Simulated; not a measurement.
# ScBr3 (model cell, started as ReO3 type): phonons and vibrational spectra, part 2 of 3

How does ScBr3 (model cell, started as ReO3 type) vibrate, and is this structure a minimum?

DFT PBE, scalar-relativistic, plane waves, PAW.

So far. Step 3 (Relaxing to small forces for the phonons): The forces vanish by symmetry and the pressure is 0.003 GPa, within the tolerances set. The cell now holds 37.28 Å³/atom. The relaxed cell has a = 5.303 Å (conventional setting).

The structure was built from a prototype and need not be the compound's stable phase.

## (4) Zone-centre response

The zone centre comes first: it holds the modes that light can see, as far as symmetry allows. The response to a homogeneous field gives the Born charges and the dielectric tensor, and its change with displacement the Raman tensors.

Contents of input.yaml:

```yaml
crystal:
  lattice:
    - [5.3026677819, 0.0, 0.0]
    - [0.0, 5.3026677819, 0.0]
    - [0.0, 0.0, 5.3026677819]
  atoms:
    - { symbol: Sc, position: [0.0, 0.0, 0.0] }
    - { symbol: Br, position: [0.5, 0.0, 0.0] }
    - { symbol: Br, position: [0.0, 0.5, 0.0] }
    - { symbol: Br, position: [0.0, 0.0, 0.5] }
kpoints:
  mp_grid: { grid: [6, 6, 6] }
hamiltonian:
  xc: pbe
scf:
  occupations: { method: fixed }
output:
  eigenvalues: true
phonons:
  method: dfpt
  dielectric: true
  rigid_motions: translations
  raman: true
```

Started as:

```
$ dft run input.yaml --threads 4 --pin off --max-ram 7168MiB --backend cpu --events-out ev --progress --plain --runs-dir out
```

Numbers of over 12 decimals in the logs are rounded to 6 here.

What it wrote:

```text
[...]
Crystal: 4 atoms, lattice volume = 149.102 Å³
Basis set: ecut = 420 eV, 2945 PW (Γ), exchange–correlation on 72×72×72 points (8 copies of the dense FFT grid, shifted against one another)
Bands: 20, of which v1, the nominal top of the filled ones, is band 16 counted from 1 (15 counted from 0)
Symmetry: 48 space group operations
k-points: 80 of 216 (irreducible under 2 space group operations, time reversal used)
[...]
SCF iter   1: F=—  HF=-10491.669177 eV  |F-HF|=—  |Δ(HF+E_count)|=         —  Δρ=1.44e-3  dr2=6.17e-3  ethr=1.77e-3  ⟨swp⟩=4.6  Hψ=7276  notcnv=0  defer=110
[...]
SCF iter   8: F=-10491.669212 eV  HF=-10491.669212 eV  |F-HF|=1.82e-11  |Δ(HF+E_count)|=  7.28e-12  Δρ=1.01e-7  dr2=1.89e-11  ethr=1.00e-12  ⟨swp⟩=8.9  Hψ=10335  notcnv=0
SCF 1 converged in 8 iterations: F = -10491.669212 eV  dr2 = 1.89e-11
[...]
DFPT response loops at Γ: preconditioner auto → none (the input reference at scf.mixing.eps_inf says where Resta's filter doesn't serve); β = 0.50; Broyden in place of MSR1
── the response to a field inside a basis, on 8×8×8 k-points: an SCF that follows is theirs, and a resumed run solves both again ──
Bands: 17, of which v1, the nominal top of the filled ones, is band 16 counted from 1 (15 counted from 0)
k-points: 20 of 512
[...]
Eigensolver: Dense (20 Hₖ)
SCF iter   1: F=—  HF=-10491.664270 eV  |F-HF|=—  |Δ(HF+E_count)|=         —  Δρ=4.64e-5  dr2=9.07e-7  ethr=1.00e-1
[...]
SCF iter   6: F=-10491.664274 eV  HF=-10491.664274 eV  |F-HF|=1.84e-10  |Δ(HF+E_count)|=  2.04e-10  Δρ=8.81e-8  dr2=2.99e-11  ethr=1.16e-12
SCF 1 converged in 6 iterations: F = -10491.664274 eV  dr2 = 2.99e-11
[...]
SCF converged after 8 iterations
Free energy (F): -10491.669212 eV
[...]
Internal energy: -10491.669212 eV  (E = F + TS)
E sigma→0 (E₀):  -10491.669212 eV
Fermi energy:    1.064712 eV
[...]
--- Band table (eV; the first three rows and the last of 80) ---
  k-point 0: bands = [... 12 lower, 0.2857, 0.5027, 0.5027, 0.5027, 2.9688, 2.9688, 2.9688, 3.6700]
  k-point 1: bands = [... 12 lower, 0.1586, 0.2466, 0.4438, 0.4438, 2.9733, 3.2333, 3.2333, 3.6706]
  k-point 2: bands = [... 12 lower, -0.2159, 0.1707, 0.4247, 0.4247, 2.9823, 3.6719, 3.7102, 3.7102]
  k-point 79: bands = [... 12 lower, -1.4233, 1.0647, 1.0647, 1.0647, 4.2879, 4.2879, 4.2879, 6.5159]
--- Phonons (Γ-DFPT): 3 representative perturbations + reference, on 80 of 216 k-points (Σ response iterations 9) ---
  k mesh reduced under 2 symmetry operations, with k and −k counted as one. Each operation leaves every solved perturbation unchanged. A smaller set is not considered because the run solves the response to a homogeneous field
  ASR residual: 9.656e-5 → 0.000e0 eV/Å²; symmetrization residual: 6.583e-6 eV/Å²
  ASR residual per site (eV/Å²): 8.71e-5 9.66e-5 9.66e-5 9.66e-5
  Γ frequencies (cm⁻¹): 0.00 0.00 0.00 44.54 44.54 44.54 45.22 45.22 45.22 148.70 148.70 148.70
  ε∞ (high-frequency dielectric tensor):
        4.340323     0.000000    -0.000000
        0.000000     4.340323     0.000000
       -0.000000     0.000000     4.340323
  ε⁰ (static dielectric tensor: ions relaxed, cell fixed):
       62.175922     0.000000     0.000000
        0.000000    62.175922     0.000000
        0.000000     0.000000    62.175922
  ε⁰ − ε∞ (ionic part):
       57.835599     0.000000     0.000000
        0.000000    57.835599     0.000000
        0.000000     0.000000    57.835599
  softest optical mode at Γ: 44.54 cm⁻¹; the repairs (sum rule, projections) moved no ω² at Γ by more than (1.00 cm⁻¹)²
  Born effective charges Z* (e; rows j = field, columns β = displacement):
    site 0:
         5.18033    0.00000    0.00000
        -0.00000    5.18033    0.00000
         0.00000   -0.00000    5.18033
    site 1:
        -4.19011   -0.00000    0.00000
        -0.00000   -0.49511    0.00000
         0.00000   -0.00000   -0.49511
    site 2:
        -0.49511    0.00000    0.00000
         0.00000   -4.19011    0.00000
        -0.00000   -0.00000   -0.49511
    site 3:
        -0.49511    0.00000   -0.00000
        -0.00000   -0.49511    0.00000
         0.00000    0.00000   -4.19011
  Z* charge neutrality: 3.709e-4 e pre-enforcement
  solved inside a basis spanned on kpoints, on 8×8×8 k-points: ε∞ is read to err by 1.1e-2, Z* by 1.7e-2 e (field_mesh: kpoints solves on kpoints); Z* is corrected for what the basis lacks
  Raman tensors (in the event stream and the table raman_tensors.tsv): an entry may err by 5.0e-3 Å², one of the second-order susceptibility by 5.4e-19 pm/V (basis, points and sum rule); their sum over the sites missed zero by 4.828e-20 Å² ahead of its enforcement
  optical modes at Γ without the LO–TO term, one row a degenerate level:
      ω (cm⁻¹)  modes    IR ((D/Å)²/amu)  static Raman (Å⁴/amu)  depolarisation
         44.54      3             0.0000                 0.0000               —
         45.22      3            21.5279                 0.0000               —
        148.70      3            35.4200                 0.0000               —
  optical modes at Γ + LO–TO along q̂ = [1.0000, 0.0000, 0.0000]:
      ω (cm⁻¹)  modes    IR ((D/Å)²/amu)  static Raman (Å⁴/amu)  depolarisation
         44.54      3             0.0000                 0.0000               —
         45.22      2            14.3519                 0.0000               —
         90.86      1             0.3719                 0.0000               —
        148.70      2            23.6133                 0.0000               —
        280.11      1            18.6107                 0.0000               —
  optical modes at Γ + LO–TO along q̂ = [0.0000, 1.0000, 0.0000]:
      ω (cm⁻¹)  modes    IR ((D/Å)²/amu)  static Raman (Å⁴/amu)  depolarisation
         44.54      3             0.0000                 0.0000               —
         45.22      2            14.3519                 0.0000               —
         90.86      1             0.3719                 0.0000               —
        148.70      2            23.6133                 0.0000               —
        280.11      1            18.6107                 0.0000               —
  optical modes at Γ + LO–TO along q̂ = [0.0000, 0.0000, 1.0000]:
      ω (cm⁻¹)  modes    IR ((D/Å)²/amu)  static Raman (Å⁴/amu)  depolarisation
         44.54      3             0.0000                 0.0000               —
         45.22      2            14.3519                 0.0000               —
         90.86      1             0.3719                 0.0000               —
        148.70      2            23.6133                 0.0000               —
        280.11      1            18.6107                 0.0000               —
```

It took 2 min on 4 threads of Arm Neoverse V2, shared host; peak memory 1.4 GiB; 7.8 min of CPU time.

In the SCF lines HF is the Harris–Foulkes energy and dr2 the Hartree energy of the density residual, in eV; the loop may stop once dr2 is under the threshold and the program's other checks hold. Hψ counts applications of the Hamiltonian.

Numbers from this step:

```
sum-rule residual before enforcement                    : 9.66e-5 eV/Å²
miss of the charge sum rule                             : 3.71e-4 e
estimated error of the dielectric tensor                : 0.01142
estimated error of the Born charges                     : 0.01702 e
point group                                             : m-3m
highest optical mode at the zone centre (no LO-TO term) : 148.7 cm⁻¹
lowest optical zone-centre mode                         : 44.54 cm⁻¹
mean high-frequency dielectric constant                 : 4.340
largest Born charge (third of the trace)                : 5.180 e
mean static dielectric constant                         : 62.18
top of the zone-centre spectrum with the field          : 280.1 cm⁻¹
```

Without the LO-TO term. Patterns of degenerate modes are one choice out of their space. Modes at Γ, with each element's share of the kinetic energy:

```csv
mode,frequency (cm⁻¹),symmetry,Sc %,Br %
1,0.0,acoustic,16,84
2,0.0,acoustic,16,84
3,0.0,acoustic,16,84
4,44.5,T2u,0,100
5,44.5,T2u,0,100
6,44.5,T2u,0,100
7,45.2,T1u,63,37
8,45.2,T1u,63,37
9,45.2,T1u,63,37
10,148.7,T1u,21,79
11,148.7,T1u,21,79
12,148.7,T1u,21,79
```

Displacements in mode 6 (44.5 cm⁻¹), the largest set to 1:
```
Sc1  0.00  0.00  0.00
Br2  0.00 -1.00 -0.02
Br3 -0.10  0.00  0.02
Br4  0.10  1.00  0.00
```

Displacements in mode 10 (148.7 cm⁻¹), the largest set to 1:
```
Sc1  0.00 -0.75  0.02
Br2  0.00 -0.29  0.01
Br3  0.00  1.00  0.01
Br4  0.00 -0.29 -0.02
```

Optical modes at the zone centre, without and with the macroscopic field of the longitudinal modes; each column is sorted by frequency, so a row need not hold one and the same mode. Modes with and without the field, by row:

```csv
rank among optical modes,no field (cm⁻¹),"q along (1, 0, 0) (cm⁻¹)"
1,44.5,44.5
2,44.5,44.5
3,44.5,44.5
4,45.2,45.2
5,45.2,45.2
6,45.2,90.9
7,148.7,148.7
8,148.7,148.7
9,148.7,280.1
```

Born charge (rows field, columns displacement) (e), principal values of the symmetric part by kind of site:

| atom | atoms with these values | low | middle | high | mean |
| --- | --- | --- | --- | --- | --- |
| Sc1 | 1 | 5.18 | 5.18 | 5.18 | 5.18 |
| Br2 | 3 | -4.19 | -0.50 | -0.50 | -1.73 |

In full for Sc1:

```
5.18 0.00 0.00
0.00 5.18 0.00
0.00 0.00 5.18
```

High-frequency dielectric tensor:

```
4.34 0.00 0.00
0.00 4.34 0.00
0.00 0.00 4.34
```

Static dielectric tensor (ions relaxed, fixed cell):

```
62.18  0.00  0.00
 0.00 62.18  0.00
 0.00  0.00 62.18
```

Transverse modes. Lines of the infrared spectrum (strongest = 100):

| position (cm⁻¹) | relative intensity |
| --- | --- |
| 44 | 0.0 |
| 45 | 61 |
| 149 | 100 |

Before it was imposed, the acoustic sum rule was missed by 9.7e-5 eV/Å² and the charge sum rule by 3.7e-4 e. Small misses are needed for a sound result but don't prove that mesh and cutoff are converged. The lowest optical mode is real, 44.5 cm⁻¹.

## (5) Phonons on a q mesh

Stability and thermal properties need the whole zone. Linear response on a 2×2×2 q mesh gives force constants as far as a supercell of that size would, and the tensors from the zone-centre run are typed in so that the long-range dipole term is interpolated apart.

input.yaml, the sections that differ from step 4:

```yaml
phonons:
  method: dfpt
  qmesh: [2, 2, 2]
  temperatures: { t_max: 1000, t_step: 50 }
  qpath:
    path:
      - [[0.0, 0.0, 0.0], [0.0, 0.5, 0.0], [0.5, 0.5, 0.0], [0.0, 0.0, 0.0], [0.5, 0.5, 0.5], [0.0, 0.5, 0.0]]
      - [[0.5, 0.5, 0.5], [0.5, 0.5, 0.0]]
    npoints: 10
  non_analytic_term:
    high_frequency_dielectric_tensor: [[4.3403, 0.0, 0.0], [0.0, 4.3403, 0.0], [0.0, 0.0, 4.3403]]
    born_effective_charges:
      - { species: Sc, tensor: [[5.1803, 0.0, 0.0], [0.0, 5.1803, 0.0], [0.0, 0.0, 5.1803]] }
      - { species: Br, tensor: [[-4.1901, 0.0, 0.0], [0.0, -0.4951, 0.0], [0.0, 0.0, -0.4951]] }
      - { species: Br, tensor: [[-0.4951, 0.0, 0.0], [0.0, -4.1901, 0.0], [0.0, 0.0, -0.4951]] }
      - { species: Br, tensor: [[-0.4951, 0.0, 0.0], [0.0, -0.4951, 0.0], [0.0, 0.0, -4.1901]] }
    source: "zone-centre run at this cell"
# crystal, kpoints, hamiltonian, scf, output: as in step 4
```

What it wrote:

```text
[...]
Crystal: 4 atoms, lattice volume = 149.102 Å³
Basis set: ecut = 420 eV, 2945 PW (Γ), exchange–correlation on 72×72×72 points (8 copies of the dense FFT grid, shifted against one another)
Bands: 20, of which v1, the nominal top of the filled ones, is band 16 counted from 1 (15 counted from 0)
Symmetry: 48 space group operations
k-points: 20 of 216
[...]
SCF iter   1: F=—  HF=-10491.669148 eV  |F-HF|=—  |Δ(HF+E_count)|=         —  Δρ=1.44e-3  dr2=6.16e-3  ethr=1.77e-3  ⟨swp⟩=4.7  Hψ=1821  notcnv=0  defer=24
[...]
SCF iter   9: F=-10491.669212 eV  HF=-10491.669212 eV  |F-HF|=7.28e-12  |Δ(HF+E_count)|=  1.46e-11  Δρ=2.26e-8  dr2=1.01e-12  ethr=1.00e-12  ⟨swp⟩=8.0  Hψ=2283  notcnv=0
SCF 1 converged in 9 iterations: F = -10491.669212 eV  dr2 = 1.01e-12
[...]
NSCF: frozen V_eff on 20 k-points
[...]
DFPT response loops at q = (0, 0, 0) (fractional): preconditioner auto → none (the input reference at scf.mixing.eps_inf says where Resta's filter doesn't serve); β = 0.50; Broyden in place of MSR1
[...]
SCF converged after 9 iterations
Free energy (F): -10491.669212 eV
[...]
Internal energy: -10491.669212 eV  (E = F + TS)
E sigma→0 (E₀):  -10491.669212 eV
Fermi energy:    1.064710 eV
[...]
--- Band table (eV; the first three rows and the last of 20) ---
  k-point 0: bands = [... 12 lower, 0.2857, 0.5027, 0.5027, 0.5027, 2.9688, 2.9688, 2.9688, 3.6700]
  k-point 1: bands = [... 12 lower, 0.1586, 0.2466, 0.4438, 0.4438, 2.9733, 3.2333, 3.2333, 3.6706]
  k-point 2: bands = [... 12 lower, -0.2159, 0.1707, 0.4247, 0.4247, 2.9823, 3.6719, 3.7102, 3.7102]
  k-point 19: bands = [... 12 lower, -1.4233, 1.0647, 1.0647, 1.0647, 4.2879, 4.2879, 4.2879, 6.5159]
--- Phonons (Γ-DFPT): 3 representative perturbations + reference (Σ response iterations 9) ---
  ASR residual: 5.752e-5 → 0.000e0 eV/Å²; symmetrization residual: 6.879e-6 eV/Å²
  ASR residual per site (eV/Å²): 5.75e-5 4.06e-5 4.06e-5 4.06e-5
[...]
--- Phonons (arbitrary-q DFPT): 4 irreducible q on the 2×2×2 mesh ---
  q = [0.0000, 0.0000, 0.0000] (star 1, of the zone-centre solve; hermiticity 3.12e-6, symmetrization 5.19e-13): -0.00 -0.00 0.00 44.54 44.54 44.54 45.22 45.22 45.22 148.70 148.70 148.70
  q = [0.0000, 0.0000, -0.5000] (star 3, 7 solved perturbations in 400 linear systems a pass and spin channel, the states on 64 of 216 k-point pairs; hermiticity 1.13e-6, symmetrization 1.04e-7): 31.33 31.33 47.26 54.42 54.42 55.45 55.45 58.94 145.99 145.99 187.54 236.64
[...]
sum rule: each row above includes the acoustic sum rule's correction from the zone centre's row sums; it moved no ω² by more than (0.59 cm⁻¹)²
  mesh force constants: q→R imaginary residual 2.16e-40; ASR residual 5.752e-5 → 0.000e0 eV/Å²; symmetrization residual 8.882e-15 eV/Å²
  interpolated dispersion: 63 rows × 12 modes
  density of states and harmonic sums: on the 12×12×12 q-mesh, interpolated from the force constants of a 2×2×2 supercell (with the dipole–dipole term of supplied tensors)
  largest difference from the sums on the solved wave vectors: F 1.49e-1 eV, S 2.01e-4 and C_V 5.12e-5 eV/K
  zero-point energy: 0.076147 eV/cell   skipped modes (ω ≤ 0): 58, of them read as no rigid motion or as one in doubt: 55 (5.278e-1 modes/cell left out, lowest -33.23 cm⁻¹)   left out of the sums: 4.41e-2 of the cell's modes: C_V's classical limit lies that fraction below 3 k_B per atom; for a crystal, a wire or a layer, F and S can be off by more, and a phonons.interpolated_qmesh denser along its periods is the remedy for the sampling
```

Elapsed: 69 s, on 4 threads; peak memory 0.82 GiB; 4.5 min of CPU time.

Numbers from this step:

| Quantity | Value |
| --- | --- |
| sum-rule residual before enforcement | 5.75e-5 eV/Å² |
| lowest frequency on the path | -33.23 cm⁻¹ |
| highest frequency on the path or at a solved wavevector | 280.1 cm⁻¹ |
| lowest mode on the q mesh (acoustic modes at Γ apart) | -33.23 cm⁻¹ |

Frequencies (cm⁻¹) solved at each irreducible wavevector; negative means imaginary. Frequencies by wavevector, by row:

| q in reciprocal lattice units | star | mode 1 | mode 2 | mode 3 | mode 4 | mode 10 | mode 11 | mode 12 |
| --- | --- | --- | --- | --- | --- | --- | --- | --- |
| 0 0 0 | 1 | 0 | 0 | 0 | 44.5 | 148.7 | 148.7 | 148.7 |
| 0 0 -0.5 | 3 | 31.3 | 31.3 | 47.3 | 54.4 | 146 | 187.5 | 236.6 |
| 0 -0.5 -0.5 | 3 | -33.2 | 53.5 | 53.5 | 55.3 | 200.5 | 239.7 | 239.7 |
| -0.5 -0.5 -0.5 | 1 | -33.2 | -33.2 | -33.2 | 81.8 | 244.8 | 244.8 | 244.8 |

(Part 2 of 3 ends here.)

[Logs are printed without paths, hosts, clocks, repeated set-up lines and the standing remarks that a program may print on its own settings, such as how far it seeks lower states.]

[Hosts, paths, dates, database ids (printed as entryN), source tags and the programs' standing remarks are cut or masked in the printed files.]
